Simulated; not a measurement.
# Scatterers in a linear Na chain

Which defect blocks the current most, and in which spin?

Main program and level: unnamed code; DFT PBE, plane waves, PAW; relaxation of a chain's period, in the first sound run; inputs show where later runs differ.

## Step 1: The starting structure

The cell holds 1 atom: 1 Na. Cell: a = 7.500 Å, b = 7.500 Å, c = 3.088 Å, α = 90.0°, β = 90.0°, γ = 90.0°. Vacuum lies along a and b. The structure's axis is c.

## Step 2: Relaxation of atoms and period

Band widths follow the bond lengths, so the chain is relaxed first. The atoms and the third cell vector are free; the box across stays fixed as vacuum. Moments are seeded so that a magnetic state can form if it lies lower. A Fermi-Dirac smearing is set since the result may be a metal. The pressure printed is a third of the stress's trace over the whole box, vacuum included; only the stress along the axis is relaxed.

File input.yaml:

```yaml
crystal:
  lattice:
    - [7.5, 0.0, 0.0]
    - [0.0, 7.5, 0.0]
    - [0.0, 0.0, 3.0876]
  atoms:
    - { symbol: Na, position: [0.5, 0.5, 0.0], spin: 0.5 }
magnetization:
  spin_polarized: true
kpoints:
  mp_grid: { grid: [1, 1, 26] }
scf:
  occupations: { method: fermi_dirac, width: 0.05 }
hamiltonian:
  xc: pbe
relax:
  cell: { fix: [a, b, alpha, beta, gamma] }
  max_steps: 60
```

On the command line:

```sh
dft run input.yaml --threads 4 --pin off --max-ram 8192MiB --backend cpu --events-out ev --progress --plain --runs-dir out
```

Numbers of over 12 decimals in the logs are rounded to 6 here.

Output:

```text
Engine: dft, x86_64-unknown-linux-gnu
Pseudopotentials: kind: paw
Pseudopotential: Na, paw, valence charge 9, recommended cutoff 420 eV (normal), Na.paw
Functional definition: PBE
  parameter kappa = 0.804
  parameter beta = 0.066725
  exchange = pbe_x(kappa = kappa, mu = beta*pi^2/3)
  correlation = pbe_c(beta = beta)
Crystal: 1 atoms, lattice volume = 173.678 Å³
Basis set: ecut = 420 eV, 3395 PW (Γ), exchange–correlation on 108×108×48 points (8 copies of the dense FFT grid, shifted against one another)
Bands: 9, of which v1, the nominal top of the filled ones, is band 5 counted from 1 (4 counted from 0)
Symmetry: 16 space group operations
Space group: P4/mmm (ITA 123), of the structure as read, at distance tolerance 5.6e-5 Å
Magnetic group: BNS 123.339 (UNI 999), of the structure as read, at distance tolerance 5.6e-5 Å
k-points: 14 of 26
Non-local potential: Na, projectors of the file, l = 0: 3, l = 1: 2, l = 2: 1
PAW form: soft (Blöchl's): semilocal exchange-correlation on the pseudo side does not see the compensation charge
PAW one-centre angular grid: Na, 110 points (default); XC on 64 Gauss nodes
Initial density: superposition of atomic densities (neutral atoms: chi_scale 0, normalization atom)
Starting moments: Σ|m| = 0.5 μB on 1 of 1 site
Initial wavefunctions: pseudopotential atomic-orbital guess
Functional: x = pbe(κ = 0.804, μ = 0.219515), c = pbe(β = 0.066725)
iter 1 solved again at ethr=1.01e-4 eV; its pass at ethr=3.10e-3 eV (dr2=9.09e-3 eV) is discarded
SCF iter   1: F=—  HF=-1485.818323 eV  |F-HF|=—  |Δ(HF+E_count)|=         —  Δρ=1.68e-2 (↑1.68e-2 ↓1.58e-2)  dr2=9.38e-3  dr2_m=4.23e-1  M=0.015 μB ∫|m|=0.032 μB  β_m=0.30  ethr=1.01e-4  ⟨swp⟩=1.1  Hψ=2021  notcnv=0
preconditioner: auto → none  [insulator: Δε(μ)=0.205 eV  Ē_g=4.126 eV  σ=0.050 eV  W_gap=0.77  n_scr=8 (ndim 8)  ℏωp=2.8 eV  f_vac=0.529  D(μ)=0.36/eV (n_scr^D=0)  ε∞_Penn≈1.5]
SCF iter   2: F=—  HF=-1485.868448 eV  |F-HF|=—  |Δ(HF+E_count)|=   5.01e-2  Δρ=1.18e-2 (↑1.18e-2 ↓1.14e-2)  dr2=4.63e-3  dr2_m=2.14e-1  M=0.011 μB ∫|m|=0.023 μB  β_m=0.30  ethr=1.01e-4  ⟨swp⟩=2.5  Hψ=379  notcnv=0
SCF iter   3: F=—  HF=-1485.895739 eV  |F-HF|=—  |Δ(HF+E_count)|=   2.73e-2  Δρ=8.40e-3 (↑8.12e-3 ↓8.40e-3)  dr2=1.22e-4  dr2_m=1.09e-1  M=0.007 μB ∫|m|=0.017 μB  β_m=0.30  ethr=5.15e-5  ⟨swp⟩=2.0  Hψ=433  notcnv=0
SCF iter   4: F=—  HF=-1485.907958 eV  |F-HF|=—  |Δ(HF+E_count)|=   1.22e-2  Δρ=5.91e-3 (↑5.87e-3 ↓5.91e-3)  dr2=7.17e-6  dr2_m=5.52e-2  M=0.005 μB ∫|m|=0.012 μB  β_m=0.30  ethr=1.36e-6  ⟨swp⟩=2.0  Hψ=366  notcnv=0
SCF iter   5: F=—  HF=-1485.914122 eV  |F-HF|=—  |Δ(HF+E_count)|=   6.16e-3  Δρ=4.20e-3 (↑4.20e-3 ↓4.19e-3)  dr2=1.98e-6  dr2_m=2.80e-2  M=0.004 μB ∫|m|=0.009 μB  β_m=0.30  ethr=7.96e-8  ⟨swp⟩=2.0  Hψ=381  notcnv=0
SCF iter   6: F=—  HF=-1485.917242 eV  |F-HF|=—  |Δ(HF+E_count)|=   3.12e-3  Δρ=2.99e-3 (↑2.99e-3 ↓2.99e-3)  dr2=1.75e-8  dr2_m=1.43e-2  M=0.003 μB ∫|m|=0.007 μB  β_m=0.30  ethr=2.20e-8  ⟨swp⟩=2.2  Hψ=386  notcnv=0
Mixer restart at iter 6: flushing history
spin-set hold released at iteration 6 (site moments contracting): the magnetisation degrees of freedom join the quasi-Newton model from the next iteration; the mixer history was flushed
SCF iter   7: F=—  HF=-1485.918821 eV  |F-HF|=—  |Δ(HF+E_count)|=   1.58e-3  Δρ=2.14e-3 (↑2.14e-3 ↓2.14e-3)  dr2=7.89e-9  dr2_m=7.26e-3  M=0.002 μB ∫|m|=0.005 μB  β_m=0.65  ethr=1.94e-10  ⟨swp⟩=3.0  Hψ=507  notcnv=0
SCF iter   8: F=—  HF=-1485.920456 eV  |F-HF|=—  |Δ(HF+E_count)|=   1.63e-3  Δρ=2.37e-5 (↑2.37e-5 ↓2.34e-5)  dr2=2.85e-9  dr2_m=8.82e-7  M=0.000 μB ∫|m|=0.000 μB  β_m=0.82  ethr=8.76e-11  ⟨swp⟩=4.7  Hψ=636  notcnv=0
SCF iter   9: F=—  HF=-1485.920457 eV  |F-HF|=—  |Δ(HF+E_count)|=   9.64e-7  Δρ=5.74e-6 (↑5.31e-6 ↓5.74e-6)  dr2=6.69e-10  dr2_m=4.84e-8  M=0.000 μB ∫|m|=0.000 μB  β_m=0.91  ethr=3.16e-11  ⟨swp⟩=3.6  Hψ=637  notcnv=0
SCF iter  10: F=—  HF=-1485.920457 eV  |F-HF|=—  |Δ(HF+E_count)|=   1.40e-7  Δρ=7.43e-7 (↑7.43e-7 ↓6.23e-7)  dr2=1.14e-9  dr2_m=1.64e-10  M=0.000 μB ∫|m|=0.000 μB  β_m=0.77  ethr=7.43e-12  ⟨swp⟩=3.5  Hψ=631  notcnv=0
SCF iter  11: F=—  HF=-1485.920457 eV  |F-HF|=—  |Δ(HF+E_count)|=  4.57e-10  Δρ=2.40e-7 (↑2.31e-7 ↓2.40e-7)  dr2=3.94e-12  dr2_m=8.67e-11  M=0.000 μB ∫|m|=0.000 μB  β_m=0.88  ethr=7.43e-12  ⟨swp⟩=3.0  Hψ=591  notcnv=0
SCF iter  12: F=-1485.920457 eV  HF=-1485.920457 eV  |F-HF|=2.25e-11  |Δ(HF+E_count)|=   1.73e-9  Δρ=2.15e-8 (↑2.06e-8 ↓2.15e-8)  dr2=9.14e-15  dr2_m=7.00e-13  M=0.000 μB ∫|m|=0.000 μB  ethr=1.00e-12  ⟨swp⟩=2.5  Hψ=506  notcnv=0
WARN: the starting moments were not kept: the SCF closed with an absolute magnetisation of 1.1e-6 μB, where they sum to 0.5 μB in size (1 site). That is at most 0.1 of that sum. Measured as dr2_m measures the in/out step, that magnetisation stands 1.2e-13 eV from none, at or under the dr2_threshold of 1.0e-7 eV: it is no larger than a step whose dr2_m would equal this threshold. The system may hold no moment; this SC [...]
SCF 1 converged in 12 iterations: F = -1485.920457 eV  dr2 = 9.14e-15
  greatest PAW one-centre occupation: 0.999 electrons in one spin orbital (limit 2), on the Na atom at site 0 (counted from 0), in its partial waves of l = 0
relax step   1: F+E_penalty+E_count = -1485.92045711 eV  Δ(F+E_penalty+E_count) = +0.000e0 eV  max|allowed force component| = 0.000e0 eV/Å  Δτ_max = 0.0000 Å  P = -0.059 GPa  Ω = 173.678 Å³  fix = [a, b, alpha, beta, gamma]  reactions: a -0.377, b -0.377 GPa  (12 SCF iters, dr2 threshold 1.00e-7 eV, accepted)
Crystal: 1 atoms, lattice volume = 175.344 Å³
Basis set: ecut = 420 eV, 3435 PW (Γ), exchange–correlation on 108×108×48 points (8 copies of the dense FFT grid, shifted against one another)
Initial density: handed on by an earlier stage of this run
Starting moments: Σ|m| = 0.5 μB on 1 of 1 site; this step starts from the density that it was given
Initial wavefunctions: those handed on with the density
iter 1 solved again at ethr=8.76e-8 eV; its pass at ethr=3.10e-3 eV (dr2=7.88e-6 eV) is discarded
SCF iter   1: F=—  HF=-1485.926026 eV  |F-HF|=—  |Δ(HF+E_count)|=         —  Δρ=1.51e-4 (↑1.51e-4 ↓1.38e-4)  dr2=5.59e-6  dr2_m=3.31e-5  M=-0.000 μB ∫|m|=0.001 μB  β_m=0.30  ethr=8.76e-8  ⟨swp⟩=3.2  Hψ=2247  notcnv=0
preconditioner: auto → none  [insulator: Δε(μ)=0.297 eV  Ē_g=4.081 eV  σ=0.050 eV  W_gap=0.90  n_scr=8 (ndim 8)  ℏωp=2.8 eV  f_vac=0.553  D(μ)=0.28/eV (n_scr^D=0)  ε∞_Penn≈1.5]
[...]
iter 1 solved again at ethr=2.17e-6 eV; its pass at ethr=3.10e-3 eV (dr2=1.95e-4 eV) is discarded
SCF iter   1: F=—  HF=-1485.938640 eV  |F-HF|=—  |Δ(HF+E_count)|=         —  Δρ=1.16e-4 (↑1.16e-4 ↓1.16e-4)  dr2=1.82e-4  dr2_m=1.12e-12  M=-0.000 μB ∫|m|=0.000 μB  β_m=0.30  ethr=2.17e-6  ⟨swp⟩=2.2  Hψ=2230  notcnv=0
preconditioner: auto → none  [insulator: Δε(μ)=0.256 eV  Ē_g=3.830 eV  σ=0.050 eV  W_gap=0.86  n_scr=8 (ndim 8)  ℏωp=2.7 eV  f_vac=0.540  D(μ)=0.41/eV (n_scr^D=0)  ε∞_Penn≈1.5]
SCF iter   2: F=—  HF=-1485.939566 eV  |F-HF|=—  |Δ(HF+E_count)|=   9.26e-4  Δρ=7.61e-5 (↑7.61e-5 ↓7.61e-5)  dr2=1.10e-5  dr2_m=6.97e-13  M=-0.000 μB ∫|m|=0.000 μB  β_m=0.34  ethr=2.02e-6  ⟨swp⟩=1.9  Hψ=358  notcnv=0
SCF iter   3: F=—  HF=-1485.942371 eV  |F-HF|=—  |Δ(HF+E_count)|=   2.80e-3  Δρ=4.71e-5 (↑4.71e-5 ↓4.71e-5)  dr2=1.10e-5  dr2_m=3.78e-13  M=-0.000 μB ∫|m|=0.000 μB  β_m=0.49  ethr=1.22e-7  ⟨swp⟩=2.4  Hψ=372  notcnv=0
SCF iter   4: F=—  HF=-1485.945039 eV  |F-HF|=—  |Δ(HF+E_count)|=   2.67e-3  Δρ=2.67e-5 (↑2.67e-5 ↓2.66e-5)  dr2=1.48e-5  dr2_m=1.80e-13  M=-0.000 μB ∫|m|=0.000 μB  β_m=0.75  ethr=1.22e-7  ⟨swp⟩=2.3  Hψ=368  notcnv=0
SCF iter   5: F=—  HF=-1485.946833 eV  |F-HF|=—  |Δ(HF+E_count)|=   1.79e-3  Δρ=1.03e-5 (↑1.03e-5 ↓1.03e-5)  dr2=5.87e-6  dr2_m=6.89e-14  M=-0.000 μB ∫|m|=0.000 μB  β_m=0.87  ethr=1.22e-7  ⟨swp⟩=2.1  Hψ=364  notcnv=0
SCF iter   6: F=—  HF=-1485.947088 eV  |F-HF|=—  |Δ(HF+E_count)|=   2.54e-4  Δρ=4.50e-6 (↑4.50e-6 ↓4.49e-6)  dr2=1.44e-6  dr2_m=3.63e-15  M=-0.000 μB ∫|m|=0.000 μB  β_m=0.82  ethr=6.53e-8  ⟨swp⟩=1.9  Hψ=332  notcnv=0
SCF iter   7: F=—  HF=-1485.947092 eV  |F-HF|=—  |Δ(HF+E_count)|=   4.59e-6  Δρ=2.53e-6 (↑2.53e-6 ↓2.53e-6)  dr2=4.37e-7  dr2_m=1.56e-14  M=-0.000 μB ∫|m|=0.000 μB  β_m=0.91  ethr=1.60e-8  ⟨swp⟩=1.6  Hψ=270  notcnv=0
SCF iter   8: F=—  HF=-1485.947093 eV  |F-HF|=—  |Δ(HF+E_count)|=   7.51e-7  Δρ=9.19e-7 (↑9.19e-7 ↓9.17e-7)  dr2=4.26e-8  dr2_m=7.27e-15  M=-0.000 μB ∫|m|=0.000 μB  β_m=0.95  ethr=4.85e-9  ⟨swp⟩=1.6  Hψ=270  notcnv=0
SCF iter   9: F=—  HF=-1485.947093 eV  |F-HF|=—  |Δ(HF+E_count)|=   1.32e-7  Δρ=2.79e-7 (↑2.79e-7 ↓2.79e-7)  dr2=5.86e-9  dr2_m=1.16e-15  M=-0.000 μB ∫|m|=0.000 μB  β_m=0.98  ethr=4.73e-10  ⟨swp⟩=1.7  Hψ=272  notcnv=0
SCF iter  10: F=—  HF=-1485.947093 eV  |F-HF|=—  |Δ(HF+E_count)|=   2.85e-8  Δρ=1.68e-7 (↑1.68e-7 ↓1.68e-7)  dr2=2.04e-9  dr2_m=4.83e-17  M=-0.000 μB ∫|m|=0.000 μB  β_m=0.99  ethr=6.52e-11  ⟨swp⟩=1.6  Hψ=270  notcnv=0
SCF iter  11: F=—  HF=-1485.947093 eV  |F-HF|=—  |Δ(HF+E_count)|=   2.89e-9  Δρ=1.21e-8 (↑1.21e-8 ↓1.20e-8)  dr2=1.22e-11  dr2_m=3.99e-18  M=-0.000 μB ∫|m|=0.000 μB  β_m=0.94  ethr=2.27e-11  ⟨swp⟩=1.6  Hψ=270  notcnv=0
SCF iter  12: F=—  HF=-1485.947181 eV  |F-HF|=—  |Δ(HF+E_count)|=   8.81e-5  Δρ=3.36e-7 (↑3.36e-7 ↓3.36e-7)  dr2=3.71e-9  dr2_m=3.70e-19  M=-0.000 μB ∫|m|=0.000 μB  β_m=0.94  ethr=1.00e-12  ⟨swp⟩=6.8  Hψ=920  notcnv=0
SCF iter  13: F=—  HF=-1485.947181 eV  |F-HF|=—  |Δ(HF+E_count)|=  7.87e-10  Δρ=3.34e-7 (↑3.34e-7 ↓3.34e-7)  dr2=3.69e-9  dr2_m=1.20e-18  M=-0.000 μB ∫|m|=0.000 μB  β_m=0.60  ethr=1.00e-12  ⟨swp⟩=1.5  Hψ=266  notcnv=0
SCF iter  14: F=—  HF=-1485.947181 eV  |F-HF|=—  |Δ(HF+E_count)|=   4.55e-9  Δρ=3.28e-7 (↑3.27e-7 ↓3.28e-7)  dr2=3.57e-9  dr2_m=5.58e-18  M=-0.000 μB ∫|m|=0.000 μB  β_m=0.39  ethr=1.00e-12  ⟨swp⟩=1.6  Hψ=270  notcnv=0
SCF iter  15: F=—  HF=-1485.947181 eV  |F-HF|=—  |Δ(HF+E_count)|=   6.60e-9  Δρ=3.39e-7 (↑3.39e-7 ↓3.39e-7)  dr2=3.81e-9  dr2_m=3.13e-18  M=-0.000 μB ∫|m|=0.000 μB  β_m=0.21  ethr=1.00e-12  ⟨swp⟩=1.6  Hψ=270  notcnv=0
SCF iter  16: F=—  HF=-1485.947181 eV  |F-HF|=—  |Δ(HF+E_count)|=   6.08e-8  Δρ=2.08e-7 (↑2.08e-7 ↓2.08e-7)  dr2=1.44e-9  dr2_m=9.36e-17  M=-0.000 μB ∫|m|=0.000 μB  β_m=0.27  ethr=1.00e-12  ⟨swp⟩=2.4  Hψ=294  notcnv=0
SCF iter  17: F=—  HF=-1485.947181 eV  |F-HF|=—  |Δ(HF+E_count)|=   6.31e-9  Δρ=1.89e-7 (↑1.89e-7 ↓1.89e-7)  dr2=1.16e-9  dr2_m=8.15e-17  M=-0.000 μB ∫|m|=0.000 μB  β_m=0.37  ethr=1.00e-12  ⟨swp⟩=1.6  Hψ=270  notcnv=0
SCF iter  18: F=—  HF=-1485.947181 eV  |F-HF|=—  |Δ(HF+E_count)|=   1.94e-8  Δρ=1.13e-7 (↑1.13e-7 ↓1.13e-7)  dr2=4.19e-10  dr2_m=1.09e-16  M=-0.000 μB ∫|m|=0.000 μB  β_m=0.68  ethr=1.00e-12  ⟨swp⟩=2.0  Hψ=280  notcnv=0
SCF iter  19: F=-1485.947181 eV  HF=-1485.947181 eV  |F-HF|=1.87e-10  |Δ(HF+E_count)|=   1.11e-8  Δρ=6.65e-9 (↑6.65e-9 ↓6.63e-9)  dr2=1.97e-13  dr2_m=3.14e-17  M=0.000 μB ∫|m|=0.000 μB  ethr=1.00e-12  ⟨swp⟩=3.3  Hψ=914  notcnv=0
the starting moments were not kept: the SCF closed with an absolute magnetisation of 2.5e-9 μB, where they sum to 0.5 μB in size (1 site). That is at most 0.1 of that sum. Measured as dr2_m measures the in/out step, that magnetisation stands 8.4e-19 eV from none, at or under the dr2_threshold of 1.0e-11 eV: it is no larger than a step whose dr2_m would equal this threshold.
SCF 6 converged in 19 iterations: F = -1485.947181 eV  dr2 = 1.97e-13
relax step   6: F+E_penalty+E_count = -1485.94718147 eV  Δ(F+E_penalty+E_count) = -2.376e-4 eV  max|allowed force component| = 0.000e0 eV/Å  Δτ_max = 0.0000 Å  P = -0.236 GPa  Ω = 189.541 Å³  fix = [a, b, alpha, beta, gamma]  reactions: a -0.359, b -0.359 GPa  stress off target by 1.18e-2 GPa on what of the cell is left free  SCF on the basis re-selected at this cell (its energy is not comparable with the rows above)  (19 SCF iters)
basis re-selected at this cell: Δ(F+E_penalty+E_count) = -2.376e-4 eV, ΔP = +0.004 GPa vs the last step (what re-selecting the basis moved, of the pressure what is left beyond the Pulay correction that the steps carried, after the strain that the cell walked since its last selection, with what the two solves' SCF thresholds leave and, on support functions, any second-order correction that the steps lacked; it is no measure of the basis error at this ecutwfc). This SCF's stress stands 1.18e-2 GPa from its target on what of the cell is left free (relax.cell.stress_tol is 5.00e-2 GPa) and its largest allowed force component is 0.00e0 eV/Å (relax.f_tol is 1.00e-2 eV/Å): [rest of the remark cut]
SCF converged after 19 iterations
Magnetization: 0.0000 μB (4.5000 up, 4.5000 down)
Absolute magnetization: 0.0000 μB (∫|ρ↑−ρ↓|, with the PAW one-centre terms)
Spin contamination: 0.0000 ħ² per cell (⟨S²⟩ above its minimum at these occupations)
Per-site moments (μB) at R_I (Å): [(3.434774072676941e-10, 1.389966)]
Free energy (F): -1485.947181 eV
Harris-Foulkes:  -1485.947181 eV  (|F-HF|=1.87e-10)
Internal energy: -1485.943128 eV  (E = F + TS)
E sigma→0 (E₀):  -1485.945155 eV
Entropy (-TS):   -0.004054 eV (-4.054 meV/atom)
Fermi energy:    -2.214252 eV
--- Per-component energies (eV) ---
  E_band       = -279.715680
  E_kinetic    = 119.350082
  E_local      = -1979.769375  (includes V_loc(G=0)·N_el)
  E_nonlocal   = 115.023983
  E_hartree    = 776.922697
  E_xc         = -37.435591
  E_vxc        = -48.057184  (∫ρ·V_xc dr)
  E_paw        = -263.225140  (= ΣΔE_a)
  E_vpaw       = -40.108540  (= ΣTr[D̂ρ^β])
  E_aug_tail   = -0.000032  (compensation charges beyond the density's cutoff)
  E_ewald      = -216.809753
  E_smearing   = -0.004054  (= −TS)
  E_closure    = -0.000000  (closes the sum)
  Σ components = -1485.947181   (vs F -1485.947181, Δ=0.00e0)
--- Forces (eV/Å), atoms counted from 1 ---
  atom   1  Na    -0.00000000    -0.00000000    -0.00000000
  max |Σ_I F_I| component: 6.31e-29 eV/Å
--- Stress (GPa, compression-positive) ---
       -0.359217       0.000000      -0.000000
        0.000000      -0.359217       0.000000
       -0.000000       0.000000       0.011793
  P = ⅓ Tr σ = -0.2355 GPa (-2.355 kbar)
--- Relaxed structure (5 steps of the walk, 5 accepted, 1 SCFs on fresh bases) ---
  F+E_penalty+E_count = -1485.94718147 eV   max|allowed force component| = 0.000e0 eV/Å   (the final SCF, on the basis selected at the relaxed cell)
  cell:  # Å, volume = 189.5408 Å³
    - [7.5, 0.0, 0.0]
    - [0.0, 7.5, 0.0]
    - [0.0, 0.0, 3.369613]
  atoms:
    - { symbol: Na, position: [0.5, 0.5, 0.0] }
```

The job ended after 10 s (4 threads of Intel Xeon Platinum 8259CL at 2.50GHz (Skylake/Cascade Lake), shared host; peak memory 0.46 GiB; 25 s of CPU time).

Step by step:

```tsv
step	energy less that of the first step (eV)	largest force component (eV/Å)	pressure (GPa)	volume (Å³)
1	0.0000	0.0000	-0.06	173.68
2	-0.0056	0.0000	-0.08	175.34
3	-0.0233	0.0000	-0.18	183.81
4	-0.0264	0.0000	-0.23	188.57
5	-0.0265	0.0000	-0.24	189.54
6*	-0.0267	0.0000	-0.24	189.54
```

Relaxation steps marked * repeat the geometry before them on a plane-wave basis chosen anew for their cell, so energy and pressure can jump there.

```tsv
cell as run	before	after	change
c (Å)	3.088	3.370	+9.1 %
```

The relaxed structure:

```xyz
1
Lattice="7.5000 0.0000 0.0000 0.0000 7.5000 0.0000 0.0000 0.0000 3.3696" Properties=species:S:1:pos:R:3
Na    3.7500    3.7500    0.0000
```

This step gave:

- energy at zero smearing: -1485.9452 eV
- cell length along the wire: 3.370 Å

The cell's length comes to 3.370 Å with no moment.

(Part 1 of 5 ends here.)

[Logs are printed without paths, hosts, clocks, repeated set-up lines and the standing remarks that a program may print on its own settings, such as how far it seeks lower states.]

[Hosts, paths, dates, database ids (printed as entryN), source tags and the programs' standing remarks are cut or masked in the printed files.]
